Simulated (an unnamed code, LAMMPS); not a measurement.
# Glassy 88SiO2-4K2O-4Li2O-4MgO (mol %) (71 atoms): a short ab initio trajectory, part 2 of 2

How do the atoms of glassy 88SiO2-4K2O-4Li2O-4MgO (mol %) (71 atoms) move, and what local order do they keep?

unnamed code; Kohn-Sham DFT, r2SCAN, PAW (set soft_2), plane waves.

The cell: 21 Si, 2 K, 2 Li, 1 Mg and 45 O. The quench rate of 10 K/ps is orders of magnitude faster than experiment. The network of bonds at the start is that of the classical potential that made the cell. The Brillouin zone is sampled at Γ only, in a cell whose shortest periodic width is 10 Å.

So far. Step 3 (Dynamics started at 300 K): Over the second half of 212 fs the temperature averages 438 K with swings of 22 K r.m.s. The conserved energy stays within 0.10 meV/atom, peak to peak. From first frame to last K has the largest mean square displacement, 0.39 Å² at the end; the farthest move is 0.87 Å. The mean temperature of 438 K lies well off the 300 K of the input: without a thermostat, the energy that the start releases heats the cell.

## 4. Structure statistics late in the run

The g(r) is a mean over the second half; what follows it is taken at the last frame.

Density 2.32 g/cm³, 14.40 Å³ an atom.

Mean of 15 frames. g(r), total and by pair (bins of 0.2 Å):

```tsv
r (Å)	total	O-O	O-Si	O-K	O-Li	O-Mg	Si-Si
1.50	1.39	0.00	3.70	0.00	0.00	0.00	0.00
1.70	3.81	0.00	9.96	0.00	2.02	0.00	0.00
1.90	0.22	0.00	0.00	0.00	2.70	6.89	0.00
2.10	0.06	0.00	0.00	0.00	1.34	0.59	0.00
2.30	0.02	0.01	0.00	0.00	0.52	0.00	0.00
2.50	0.93	2.19	0.00	0.28	0.80	0.00	0.00
2.70	2.04	4.71	0.00	2.67	0.37	0.51	0.05
2.90	0.45	0.47	0.02	3.19	0.62	0.67	0.93
3.10	0.80	0.41	0.18	1.30	0.76	0.00	5.08
3.30	0.74	0.65	0.43	0.84	1.20	0.00	1.39
3.50	0.73	0.58	0.90	0.87	1.33	0.29	0.00
3.70	0.90	0.55	1.22	1.36	1.79	1.44	0.00
3.90	1.17	0.66	1.88	0.46	1.37	2.61	0.15
4.10	1.32	0.67	2.25	0.80	0.99	2.39	0.47
4.30	1.17	0.90	1.58	0.78	1.36	1.05	0.72
4.50	0.98	1.11	0.76	1.54	1.46	0.60	1.24
4.70	0.95	1.25	0.57	1.31	0.95	0.52	1.25
4.90	1.07	1.39	0.71	1.43	0.94	0.88	1.20
```

Bonds by pair of elements; cutoffs follow the first minimum of g(r), held within bounds set by covalent radii, and pairs that aren't listed don't count as bonded:

```tsv
pair A-B	cutoff (Å)	bonds	mean length (Å)	spread (Å)	shortest (Å)	B about A	A about B
O-Si	2.12	84	1.63	0.042	1.52	1.87	4
O-K	3.38	16	2.97	0.232	2.58	0.356	8
O-Li	2.38	5	1.88	0.158	1.66	0.111	2.5
O-Mg	2.42	3	1.86	0.044	1.81	0.067	3
```

The cutoff for O-K falls short of the minimum of g(r), so counts run low and odd coordinations can be artefacts.

How many atoms have how many bonded neighbours:

```tsv
element	mean	2	3	4	8
K	8	0	0	0	2
Li	2.5	1	1	0	0
Mg	3	0	1	0	0
O	2.4	29	14	2	0
Si	4	0	0	21	0
```

Bond angles, per cent of each kind in bins of 5°:

```tsv
angle (°)	O-Si-O	O-K-O	Si-O-Si	K-O-Si
45–50	0.0	3.6	0.0	0.0
50–55	0.0	12.5	0.0	0.0
55–60	0.0	3.6	0.0	0.0
60–65	0.0	3.6	0.0	0.0
65–70	0.0	1.8	0.0	0.0
70–75	0.0	1.8	0.0	0.0
75–80	0.0	5.4	0.0	6.9
80–85	0.0	7.1	0.0	20.7
85–90	0.0	3.6	0.0	3.5
90–95	0.0	3.6	0.0	17.2
95–100	4.0	1.8	0.0	17.2
100–105	14.3	7.1	0.0	6.9
105–110	34.1	3.6	0.0	0.0
110–115	32.5	8.9	0.0	13.8
115–120	13.5	1.8	0.0	0.0
120–125	1.6	3.6	2.6	6.9
125–130	0.0	5.4	5.1	0.0
130–135	0.0	7.1	12.8	0.0
135–140	0.0	0.0	17.9	0.0
140–145	0.0	5.4	12.8	0.0
145–150	0.0	1.8	12.8	6.9
150–155	0.0	3.6	12.8	0.0
155–160	0.0	0.0	5.1	0.0
160–165	0.0	1.8	5.1	0.0
165–170	0.0	1.8	2.6	0.0
170–175	0.0	0.0	7.7	0.0
175–180	0.0	0.0	2.6	0.0
```

Bond angles (no mean is given where the spread exceeds 20°):

```tsv
angle	count	mean (°)	spread (°)
O-Si-O	126	109	5.1
O-K-O	56	-	-
Si-O-Si	39	146	13.2
K-O-Si	29	99.3	17.9
Li-O-Si	6	-	-
```

Oxygen atoms by the number of network formers (Si, P, Ge, B, Al, As, Ga) bound to them:

```tsv
network formers bound to O	O atoms	per cent
0	0	0
1	6	13.3
2	39	86.7
```

Network units: each former by its oxygen neighbours and how many of them bridge to another former:

```tsv
former	O neighbours	bridging O	atoms
Si	4	3	6
Si	4	4	15
```

Bond length by coordination (bonds to H left out):

```tsv
element	coordination	atoms	mean bond length (Å)
Li	2	1	1.83
Li	3	1	1.91
O	2	29	1.64
O	3	14	2.07
O	4	2	2.18
```

Rings of the network by King's shortest-path rule, up to 12 atoms, one path for each pair of neighbours; H, halogens, alkali and alkaline-earth atoms are left out, and the last column divides by all other atoms, bonded or not:

```tsv
ring size (atoms)	rings	per network atom
8	2	0.03
10	6	0.091
12	11	0.167
```

The O-Si-O angle averages 109° with a spread of 5°. 87 % of the oxygens bridge two formers (Si) and 13 % are non-bridging. The commonest Si unit has 4 oxygens, 4 of them shared with other formers (15 of 21 atoms). Rings of 12 atoms are the most common (58 % of those counted); sizes run from 8 to 12, where the search stops.

## 5. Single point at the last frame

The last frame is solved once more, with the analyses that the dynamics left out.

File input.yaml:

```yaml
crystal:
  lattice:
    - [10.0747, 0.0, 0.0]
    - [0.0, 10.0747, 0.0]
    - [0.0, 0.0, 10.0747]
  atoms:
    - { symbol: Si, position: [0.74306, 0.29632, 0.74897] }
    - { symbol: Si, position: [0.88392, 0.56969, 0.10782] }
    - { symbol: Si, position: [0.98683, 0.6619, 0.3812] }
    - { symbol: Si, position: [0.89878, 0.99678, 0.16972] }
    - { symbol: Si, position: [0.2356, 0.85053, 0.82954] }
    - { symbol: Si, position: [0.28153, 0.77224, 0.38162] }
    - { symbol: Si, position: [0.19978, 0.94398, 0.13838] }
    - { symbol: Si, position: [0.92141, 0.94806, 0.45914] }
    - { symbol: Si, position: [0.82813, 0.27654, 0.04553] }
    - { symbol: Si, position: [0.67112, 0.01849, 0.62968] }
    - { symbol: Si, position: [0.21194, 0.99691, 0.57291] }
    - { symbol: Si, position: [0.29615, 0.25635, 0.19542] }
    - { symbol: Si, position: [0.5449, 0.81276, 0.84306] }
    - { symbol: Si, position: [0.27611, 0.40829, 0.92576] }
    - { symbol: Si, position: [0.55552, 0.17239, 0.1139] }
    - { symbol: Si, position: [0.62844, 0.88587, 0.13736] }
    - { symbol: Si, position: [0.04256, 0.61296, 0.85993] }
    - { symbol: Si, position: [0.52815, 0.53268, 0.79708] }
    - { symbol: Si, position: [0.23594, 0.29127, 0.48992] }
    - { symbol: Si, position: [0.97032, 0.44036, 0.60197] }
    - { symbol: Si, position: [0.45127, 0.53185, 0.4975] }
    - { symbol: K, position: [0.64632, 0.24736, 0.40077] }
    - { symbol: K, position: [0.74035, 0.68296, 0.58212] }
    - { symbol: Li, position: [0.51956, 0.97094, 0.36328] }
    - { symbol: Li, position: [0.38207, 0.18322, 0.82839] }
    - { symbol: Mg, position: [0.60101, 0.61881, 0.26217] }
    - { symbol: O, position: [0.06084, 0.97627, 0.52789] }
    - { symbol: O, position: [0.37832, 0.64757, 0.39911] }
    - { symbol: O, position: [0.63819, 0.90271, 0.74724] }
    - { symbol: O, position: [0.25858, 0.30386, 0.8148] }
    - { symbol: O, position: [0.91528, 0.40148, 0.10015] }
    - { symbol: O, position: [0.56764, 0.79856, 0.25827] }
    - { symbol: O, position: [0.60538, 0.66291, 0.83855] }
    - { symbol: O, position: [0.44726, 0.57496, 0.65651] }
    - { symbol: O, position: [0.92496, 0.62882, 0.95847] }
    - { symbol: O, position: [0.16965, 0.53449, 0.93122] }
    - { symbol: O, position: [0.58671, 0.51063, 0.4179] }
    - { symbol: O, position: [0.10071, 0.34926, 0.56584] }
    - { symbol: O, position: [0.23964, 0.09749, 0.17765] }
    - { symbol: O, position: [0.13973, 0.6956, 0.41695] }
    - { symbol: O, position: [0.63695, 0.41329, 0.76791] }
    - { symbol: O, position: [0.45144, 0.24244, 0.2201] }
    - { symbol: O, position: [0.90247, 0.79658, 0.40242] }
    - { symbol: O, position: [0.22418, 0.97596, 0.72967] }
    - { symbol: O, position: [0.81868, 0.00019, 0.57325] }
    - { symbol: O, position: [0.68574, 0.27668, 0.11699] }
    - { symbol: O, position: [0.82691, 0.27066, 0.88265] }
    - { symbol: O, position: [0.36255, 0.3943, 0.51512] }
    - { symbol: O, position: [0.98327, 0.52954, 0.73417] }
    - { symbol: O, position: [0.66237, 0.16906, 0.69315] }
    - { symbol: O, position: [0.30651, 0.89863, 0.48189] }
    - { symbol: O, position: [0.51112, 0.16149, 0.96676] }
    - { symbol: O, position: [0.39123, 0.80516, 0.79112] }
    - { symbol: O, position: [0.57568, 0.004, 0.51431] }
    - { symbol: O, position: [0.21219, 0.31377, 0.33126] }
    - { symbol: O, position: [0.42705, 0.48754, 0.91441] }
    - { symbol: O, position: [0.2716, 0.83274, 0.23068] }
    - { symbol: O, position: [0.27428, 0.33449, 0.06744] }
    - { symbol: O, position: [0.85102, 0.33868, 0.6276] }
    - { symbol: O, position: [0.58985, 0.03436, 0.19009] }
    - { symbol: O, position: [0.5497, 0.85314, 0.99493] }
    - { symbol: O, position: [0.22961, 0.9119, 0.98382] }
    - { symbol: O, position: [0.03908, 0.91178, 0.15567] }
    - { symbol: O, position: [0.73163, 0.59112, 0.14163] }
    - { symbol: O, position: [0.88344, 0.03638, 0.33311] }
    - { symbol: O, position: [0.90106, 0.13642, 0.09416] }
    - { symbol: O, position: [0.92813, 0.54138, 0.48208] }
    - { symbol: O, position: [0.26838, 0.14357, 0.53432] }
    - { symbol: O, position: [0.11564, 0.74637, 0.80034] }
    - { symbol: O, position: [0.98197, 0.61482, 0.23315] }
    - { symbol: O, position: [0.78682, 0.8939, 0.11073] }
kpoints:
  mp_grid: { grid: [1, 1, 1] }
hamiltonian:
  xc: r2scan
scf:
  occupations: { method: gaussian, width: 0.05 }
output:
  forces: true
  stress: true
  populations: true
  dos:
    method: { smearing: { sigma: 0.1 } }
    de: 0.1
    projected: { site_lists: { K: [K], Li: [Li], Mg: [Mg], O: [O], Si: [Si] } }
  eigenvalues: true
  write_density: true
  write_potential: true
  volumetric_format: npy
```

On the command line:

```console
dft run input.yaml --threads 4 --pin off --max-ram 8192MiB --backend cpu --events-out ev --progress --plain --runs-dir out
```

The log of the run:

```text
[...]
Crystal: 71 atoms, lattice volume = 1022.578 Å³
Basis set: ecut = 500 eV, 25821 PW (Γ), exchange–correlation on 300×300×300 points (64 copies of the dense FFT grid, shifted against one another)
Bands: 265, of which v1, the nominal top of the filled ones, is band 194 counted from 1 (193 counted from 0)
Symmetry: 1 space group operations
[...]
k-points: 1
[...]
SCF iter   1: F=—  HF=-44510.964182 eV  |F-HF|=—  |Δ(HF+E_count)|=         —  Δρ=7.08e-3  dr2=5.40e-1  dr2_τ=5.45e0  ethr=1.77e-3  ⟨swp⟩=6.0  Hψ=1261  notcnv=0  defer=47
[...]
SCF iter   9: F=-44512.777379 eV  HF=-44512.777379 eV  |F-HF|=3.98e-8  |Δ(HF+E_count)|=   1.19e-7  Δρ=2.05e-6  dr2=5.49e-8  dr2_τ=3.21e-9  ethr=2.58e-11  ⟨swp⟩=19.0  Hψ=2631  notcnv=0
SCF 1 converged in 9 iterations: F = -44512.777379 eV  dr2 = 5.49e-8
[...]
WARN: The input density's exchange-correlation potential varies sharply where the density is thin. Do not read a vacuum level from v_tot or v_xc, or from such a field of the output density. On a cell that repeats whose density bears no net charge and no dipole along the vacuum's axis use v_es (v_loc + v_h of the components); [...]
SCF converged after 9 iterations
Free energy (F): -44512.777379 eV
[...]
Internal energy: -44512.777379 eV  (E = F + TS)
E sigma→0 (E₀):  -44512.777379 eV
Fermi energy:    4.868777 eV
[...]
--- Forces (eV/Å), atoms counted from 1 ---
  atom   1  Si     0.64554039    -0.00823469    -0.72659250
  atom   2  Si    -0.35353375    -2.10018007     0.32770497
  atom   3  Si     1.69951625    -1.14710452     0.94958660
  atom   4  Si     1.14833483    -0.32512245     0.61580728
  atom   5  Si     1.54468411     0.48111807     1.68876142
  atom   6  Si    -2.02217609    -0.27971992    -0.11390456
  atom   7  Si    -0.76168848     0.69033268    -0.42884751
  atom   8  Si    -1.20775958     0.91815165     0.81334531
  atom   9  Si     1.34509104    -0.37323957     0.23485000
  atom  10  Si    -0.45156021    -0.21170301     2.40020032
  atom  11  Si     0.98755298     0.37774329    -1.09870413
  atom  12  Si    -2.70880811    -2.60998283     2.74867985
  atom  13  Si    -0.20131709     0.37179543    -0.32916027
  atom  14  Si     0.56002038     1.67318679    -1.10325232
[...]
atom  70  O     -0.82397432    -0.36605139    -2.18167979
  atom  71  O      0.58239796     0.44472046     0.64384734
  max |Σ_I F_I| component: 2.26e-4 eV/Å
--- Stress (GPa, compression-positive) ---
       -2.151284      -1.104898       1.468890
       -1.104912      -3.524734       0.363643
        1.468888       0.363645      -3.413865
  P = ⅓ Tr σ = -3.0300 GPa (-30.300 kbar)
--- Band table (eV) ---
[...]
--- Löwdin populations: 71 sites ---
  site symbol       q [e]
     0     Si      2.1541
     1     Si      2.1961
     2     Si      2.1654
[...]
70      O      6.8034
  spilling = 0.012695 (of n_electrons = 388.000000)
```

Run time: 29 s. Hardware: 4 threads of Arm Neoverse V2, shared host; peak memory 2.5 GiB; 1.9 min of CPU time.

The program notes that the exchange-correlation potential is rough where the density is thin.

Read from the output:

- free energy: -44512.7774 eV
- free energy per atom: -626.9405 eV/atom
- SCF cycles: 9
- pressure: -3.03 GPa
- r.m.s. force component: 1.029 eV/Å
- longest force: 4.659 eV/Å
- Fermi energy: 4.869 eV
- gap (highest filled to lowest empty level): 4.11 eV
- spilling of the projection: 0.01269

Length of the force by element:

```tsv
element	coordination	atoms	mean length of the force (eV/Å)	spread	least	most
K	all	2	0.723	0.123	0.599	0.846
Li	all	2	0.981	0.174	0.807	1.16
Mg	all	1	0.913	0	0.913	0.913
O	all	45	1.29	0.635	0.335	2.90
Si	all	21	2.25	1.03	0.536	4.66
```

Löwdin charges by element (they lack the spilled electrons, 0.069 e an atom on average):

```tsv
element	coordination	atoms	mean charge (e)	spread	least	most
K	all	2	0.891	0.0037	0.887	0.895
Li	all	2	0.822	0.0049	0.817	0.827
Mg	all	1	1.70	0	1.70	1.70
O	all	45	-0.854	0.0705	-1.06	-0.803
Si	all	21	1.82	0.0391	1.73	1.87
```

States in the cell by windows of 1 eV, zero at the Fermi level; the larger projections on atomic orbitals stand beside the total:

```tsv
from (eV)	to (eV)	total	O p	Si p
-10	-9	22.9	17.5	4.3
-9	-8	19.8	15.5	3.7
-8	-7	16.2	13.3	1.6
-7	-6	47.7	41.9	3.0
-6	-5	51.4	47.6	1.7
-5	-4	48.6	46.3	0.9
-4	-3	19.3	18.5	0.3
-3	-2	8.6	8.1	0.3
-2	-1	0.1	0.1	0.0
-1	1	0.0	0.0	0.0
1	2	0.9	0.0	0.0
2	3	1.1	0.0	0.0
3	4	5.3	0.4	1.1
4	5	14.1	1.2	4.0
```

Between -26 and -10 eV lie 137 more states.

The stored curve holds about 372 of the 388 electrons; the rest, give or take the few that broadening carries across the Fermi level, lie in deeper levels below its range.

The levels nearest the highest filled one (over half full), pooled over k-points and spins:

```tsv
level less the highest filled one (eV)	occupation
-1.14	2
-0.919	2
-0.521	2
-0.306	2
-0.183	2
0	2
4.11	0
5.70	0
5.96	0
6.10	0
6.18	0
6.29	0
```

Electrostatic potential energy in the ab plane at fractional z = 0.381, with atoms of Si and K and Li and O within 0.2 Å of it. With pseudopotentials it is smooth inside the atoms' cores, unlike the true potential.

Values in eV, 13 rows by 16 columns, each cell a mean:
```
  2   7   7   7   7   7   6  -5 -21  -3   7   8   7   1 -13 -10
  4   7   6   1  -5  -1   5   5   4   7   8   8   7   3 -10  -3
  4   6   3 -18 -39 -30   0   7   9   9   9   8   8  -5 -37 -16
-23 -11 -26 -16 -31 -25  -8   7   8   7   6   6   7   4 -13 -27
-37 -10 -11   3   3 -23 -34   0   5   4   4   5   6   4 -10 -38
 -7   4   8   9   9   3  -3   2   1 -10   2   7   7   7   3  -7
  7   8   9   9   9   8   4   3  -2 -25  -2   9   9   9   8   7
  9   9   9   7   8   8   8   7   8   6   7   7   8   8   9   9
  9   9   3 -18  -2   7   8   8   6  -1  -9  -1   6   8   8   9
  9   9   5  -8   0   5   8   8   3 -22 -39 -22   3   7   8   9
  9   9   8   7   6   7   8   7   5  -8 -22  -8   5   8   9   9
  8   8   8   8   8   8   8   7   6   5   5   6   8   6   2   8
  6   8   8   8   8   8   7   0  -8   2   7   8   8  -6 -24  -1
```
Columns run along a (10.1 Å; values clipped at the 3rd and 97th percentile), rows up along b (10.1 Å). Atoms in or near the plane, at fractional coordinates: Si at (0.99, 0.66), Si at (0.28, 0.77), K at (0.65, 0.25), Li at (0.52, 0.97), O at (0.38, 0.65).

Valence density in the ab plane at fractional z = 0.381, with atoms of Si and K and Li and O within 0.2 Å of it. It is the smooth field of the valence electrons, not physical close to the nuclei.

Values in e/Å³, 13 rows by 16 columns, each cell a mean:
```
0.1 0.0 0.0 0.1 0.1 0.1 0.1 0.5 3.3 0.4 0.0 0.0 0.1 0.4 0.7 0.3
0.1 0.0 0.0 0.1 0.4 0.3 0.1 0.0 0.1 0.1 0.0 0.0 0.0 0.3 1.1 0.6
0.2 0.2 0.3 0.3 0.2 0.2 0.1 0.0 0.1 0.1 0.0 0.0 0.1 1.2 4.9 2.0
0.4 1.5 3.0 1.1 0.3 1.1 1.2 0.3 0.1 0.1 0.0 0.0 0.0 0.3 1.2 0.8
0.2 1.0 1.8 0.5 0.3 2.9 4.6 0.8 0.1 0.1 0.1 0.0 0.0 0.1 0.2 0.2
0.2 0.1 0.1 0.0 0.1 0.6 0.9 0.3 0.6 1.6 0.6 0.1 0.0 0.1 0.2 0.4
0.1 0.0 0.0 0.0 0.0 0.1 0.1 0.2 1.0 3.1 1.1 0.1 0.0 0.0 0.1 0.1
0.0 0.0 0.1 0.2 0.1 0.1 0.1 0.1 0.2 0.3 0.2 0.0 0.0 0.0 0.0 0.0
0.0 0.1 0.6 2.1 0.9 0.1 0.0 0.0 0.0 0.4 0.9 0.4 0.0 0.0 0.0 0.0
0.0 0.0 0.4 1.3 0.6 0.1 0.0 0.0 0.1 1.8 3.7 1.8 0.1 0.0 0.0 0.0
0.0 0.0 0.1 0.1 0.1 0.0 0.0 0.0 0.1 0.8 1.9 0.8 0.1 0.0 0.0 0.0
0.0 0.0 0.0 0.0 0.0 0.0 0.0 0.0 0.0 0.1 0.1 0.0 0.1 0.4 0.7 0.2
0.1 0.0 0.0 0.0 0.0 0.0 0.0 0.1 0.8 0.2 0.0 0.0 0.1 1.3 2.6 0.7
```
Columns run along a (10.1 Å), rows up along b (10.1 Å). Atoms in or near the plane, at fractional coordinates: Si at (0.99, 0.66), Si at (0.28, 0.77), K at (0.65, 0.25), Li at (0.52, 0.97), O at (0.38, 0.65).

Mean Löwdin charges: K +0.89, Li +0.82, Mg +1.70, O -0.85, Si +1.82 e (they miss 1.3 % of the electrons, so they add up to more than the cell's charge).

Local excerpt of 13 atoms (numbers count through the whole input) about Si12, which bears the longest force; x, y, z are measured from there.

```tsv
atom	x	y	z	distance (Å)	bonds	Löwdin charge (e)	Fx	Fy	Fz (eV/Å)
Si12	0.00	0.00	0.00	0.00	4	1.85	-2.71	-2.61	2.75
O58	-0.22	0.79	-1.29	1.53	2	-0.82	-0.80	1.66	-0.49
O42	1.56	-0.14	0.25	1.59	3	-0.86	1.19	-0.01	0.82
O39	-0.57	-1.60	-0.18	1.71	2	-0.84	0.05	-0.33	-0.02
O55	-0.85	0.58	1.37	1.71	2	-0.81	1.13	-1.36	-1.95
Si15	2.61	-0.85	-0.82	2.87	4	1.73	0.07	1.68	-2.26
Si19	-0.61	0.35	2.97	3.05	4	1.84	-0.50	3.67	0.36
Si14	-0.20	1.53	-2.72	3.12	4	1.77	0.56	1.67	-1.10
O52	2.17	-0.96	-2.30	3.30	2	-0.97	-0.69	-0.41	-0.22
Si7	-0.97	-3.15	-0.57	3.34	4	1.83	-0.76	0.69	-0.43
O48	0.67	1.39	3.22	3.57	2	-0.84	0.00	-0.49	-0.57
O68	-0.28	-1.14	3.41	3.61	2	-0.81	-0.23	-0.73	0.32
O60	2.96	-2.24	-0.05	3.71	4	-0.88	0.07	0.52	0.46
```

The column of bonds counts only the pairs O-Si within 2.12 Å, O-K within 3.38 Å, O-Li within 2.38 Å, O-Mg within 2.42 Å; other neighbours, such as metal atoms beside each other in a compound, aren't counted, and periodic images can show an atom twice.

## 6. What came out

```
mean temperature, second half                                : 437.8 K
temperature swing, second half                               : 22.09 K
slope of the conserved energy against time, by least squares : -0.0152 meV/atom/ps
free energy per atom                                         : -626.9405 eV/atom
pressure                                                     : -3.03 GPa
r.m.s. force component                                       : 1.029 eV/Å
gap (highest filled to lowest empty level)             : 4.11 eV
wall time of the 2 DFT runs                                  : 42 min
```

What this shows: Over the second half of 212 fs the temperature averages 438 K with swings of 22 K r.m.s. The conserved energy stays within 0.10 meV/atom, peak to peak. The mean temperature of 438 K lies well off the 300 K of the input: without a thermostat, the energy that the start releases heats the cell. The run spans 0.21 ps, too short for its means to be equilibrium values. 87 % of the oxygens bridge two formers (Si) and 13 % are non-bridging. Between filled and empty levels lie 4.11 eV (at Γ alone); a semilocal functional tends to put such gaps too low. In a disordered cell it changes from sample to sample, and tail or defect levels can set it.

**Limits.** The pressure of -3.0 GPa is that of one thermal frame at a volume set beforehand, without the kinetic term.

[Logs are printed without paths, hosts, clocks, repeated set-up lines and the standing remarks that a program may print on its own settings, such as how far it seeks lower states.]

[Hosts, paths, dates, database ids (printed as entryN), source tags and the programs' standing remarks are cut or masked in the printed files.]
